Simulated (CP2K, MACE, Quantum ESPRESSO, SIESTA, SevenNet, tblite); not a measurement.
**Which site? A vacancy of Si in generalised stacking fault on (111) (glide set) of a Ge-Si solid solution (72 atoms), by several methods**

Aim: compare the energies of a vacancy of Si at unlike sites of generalised stacking fault on (111) (glide set) of a Ge-Si solid solution (72 atoms), with plane waves as the reference.

Results are calculated, not measured.

### Step 1. Set-up

The cell holds 72 atoms (51 Ge and 21 Si), with edges of 6.85, 11.86 and 19.65 Å. Recipe: diamond-structure Ge lattice (a = 5.5919 Å, the value set for the mixture), cell with z along [111], 1 x 3 x 2 periods; the third cell vector is tilted by 0.250 of 1/2[11-2] and lengthened by 0.2 Å, so the cell holds one fault (glide set); displaced by a Gaussian of 0.01 Å; 21 of 72 Ge sites given to Si at random (lattice constant by Vegard's rule between Ge and Si). Then the atoms were relaxed with MACE MP-0b3 medium in the fixed cell.

### Step 2. The reference input

Quantum ESPRESSO 7.5: Kohn-Sham DFT, PBE, SSSP efficiency 1.3.0 pseudopotentials, plane waves. Its input, pw.in, for the unchanged cell:

```
&control
  calculation = 'scf'
  pseudo_dir = './pseudo'
  outdir = './tmp'
  disk_io = 'none'
  tprnfor = .true.
  tstress = .true.
/
&system
  ibrav = 0
  nat = 72
  ntyp = 2
  ecutwfc = 45
  ecutrho = 360
  nosym = .true.
  occupations = 'smearing'
  smearing = 'fd'
  degauss = 0.003675
/
&electrons
  conv_thr = 3.6e-07
  electron_maxstep = 100
  mixing_beta = 0.2
  mixing_mode = 'local-TF'
  diagonalization = 'david'
/
ATOMIC_SPECIES
Ge 72.630 Ge.upf
Si 28.085 Si.upf
CELL_PARAMETERS angstrom
6.84865 0.00000 0.00000
0.00000 11.86221 0.00000
1.71216 0.00000 19.57091
ATOMIC_POSITIONS crystal
Ge 0.53106 0.16422 0.01502
Ge 0.48766 0.16361 0.14066
Ge 0.81442 0.16518 0.18343
Si 0.76762 0.16636 0.30666
[... 66 atom lines left out ...]
Ge 0.93529 0.83442 0.85149
Si 0.88494 0.83717 0.97430
K_POINTS gamma
```

```console
$ OMP_NUM_THREADS=1 mpirun -np 2 pw.x -in pw.in > output.txt
```

Run time: 7.1 min. Hardware: 2 MPI ranks of Arm Neoverse V2, shared host; peak memory 4.2 GiB.

It converged with an r.m.s. force component of 0.21 eV/Å and a pressure of 1.3 GPa.

### Step 3. Levels of theory

The levels share the cells and solve them as single points, though not every level runs every cell. CPU time is summed over a level's finished runs, on a host shared with the other runs, so it is rough; the force column is the median over cells of the r.m.s. difference of force components from the reference.

| level | basis or training data | k-points | runs finished | CPU time | peak memory (GiB) | force difference (meV/Å) |
| --- | --- | --- | --- | --- | --- | --- |
| QE, PBE | plane waves, SSSP efficiency, 45/360 Ry | Γ | 4 of 4 | 60 min | 4.2 | reference |
| CP2K double zeta, PBE | DZVP-UZH, GTH-PBE potentials, 350 Ry | Γ | 3 of 3 | - | - | 19 |
| SIESTA DZP, PBE | DZP orbitals, shift 0.01 Ry, mesh 300 Ry | Γ | 3 of 3 | - | - | 128 |
| tblite GFN1-xTB | tight binding with its own dispersion term | Γ | 3 of 3 | - | - | 183 |
| MACE MP-0b3 medium | trained on PBE(+U) plane-wave data | - | 4 of 4 | - | - | 222 |
| SevenNet 0 | trained on PBE(+U) plane-wave data | - | 4 of 4 | - | - | 232 |

The reference's own r.m.s. force component runs from 207 to 238 meV/Å over these cells. MACE MP-0b3 medium relaxed the atoms, so in the cells that it relaxed its own forces are small, and its entry isn't an independent test there.

### Step 4. The sites

Each changed cell was relaxed with MACE MP-0b3 medium before the single points. Neighbours are the site's nearest atoms before the change.

```csv
site,nearest atoms,their mean distance (Å),atoms within 6 Å,largest move on relaxing (Å),longest force left in the reference (eV/Å)
Si4,Ge4,2.41,34,0.40,0.70
Si5,Si2Ge2,2.39,38,0.38,0.89
Si24,Si2Ge2,2.39,34,0.37,0.73
```

### Step 5. Site energies

All changed cells hold the same atoms, so within one level their energies compare with no chemical potential. Energies in eV, less that of Si4, the reference's cheapest site; the last column is the largest deviation from the reference once each row's mean is taken off.

```csv
level,Si4,Si5,Si24,cheapest,largest deviation
"QE, PBE",0.00,0.73,0.79,Si4,-
"CP2K double zeta, PBE",0.00,0.83,0.88,Si4,0.06
"SIESTA DZP, PBE",0.00,0.96,0.93,Si4,0.12
tblite GFN1-xTB,0.00,0.24,0.52,Si4,0.25
MACE MP-0b3 medium,0.00,0.52,0.43,Si4,0.19
SevenNet 0,0.00,0.79,0.65,Si4,0.12
```

### Step 6. Findings

In the reference the cheapest site is Si4 (Ge4) and the dearest Si24 (Si2Ge2), 0.79 eV higher. All 5 other levels pick the same cheapest site, and 2 give the whole order. CP2K double zeta, PBE follows the reference most closely (0.06 eV at worst) and tblite GFN1-xTB least (0.25 eV).

The other programs at PBE deviate by 0.12 eV at most, the learned potentials by 0.12 to 0.19 eV.

Caveats: The geometries are those of MACE MP-0b3 medium; forces of up to 0.89 eV/Å remain in the reference, so relaxing in DFT would lower the energies, by amounts that can differ from site to site and can change the order. For MACE MP-0b3 medium alone these are relaxed energies. Defects interact with their periodic images. Neighbours of a vacancy can rebond in unlike ways from site to site, which enters the differences. The reference has no spin polarisation, so cut bonds at a vacancy can't carry moments. Only 3 of the 21 Si sites are compared. Learned potentials don't solve for electrons, so the charge or spin state of a defect can't be set in them. The reference samples only Γ, in a cell whose shortest periodic width is 7 Å. The reference isn't exact: its cutoffs and mesh weren't converged further here. SIESTA's automatically made basis is far from complete, and its potentials were converted by us (checked for H, C, O, Si, Ge and Ca alone). The learned potentials mimic data converged in k, so the sampling error of the reference's coarse mesh counts against them here, while programs on the same mesh share it. Spin–orbit coupling is left out. Where levels are smeared, the DFT runs use Fermi–Dirac occupations at 580 K (0.05 eV), and energies are free energies.

[Logs are printed without paths, hosts, clocks, repeated set-up lines and the standing remarks that a program may print on its own settings, such as how far it seeks lower states.]

[Hosts, paths, dates, database ids (printed as entryN), source tags and the programs' standing remarks are cut or masked in the printed files.]
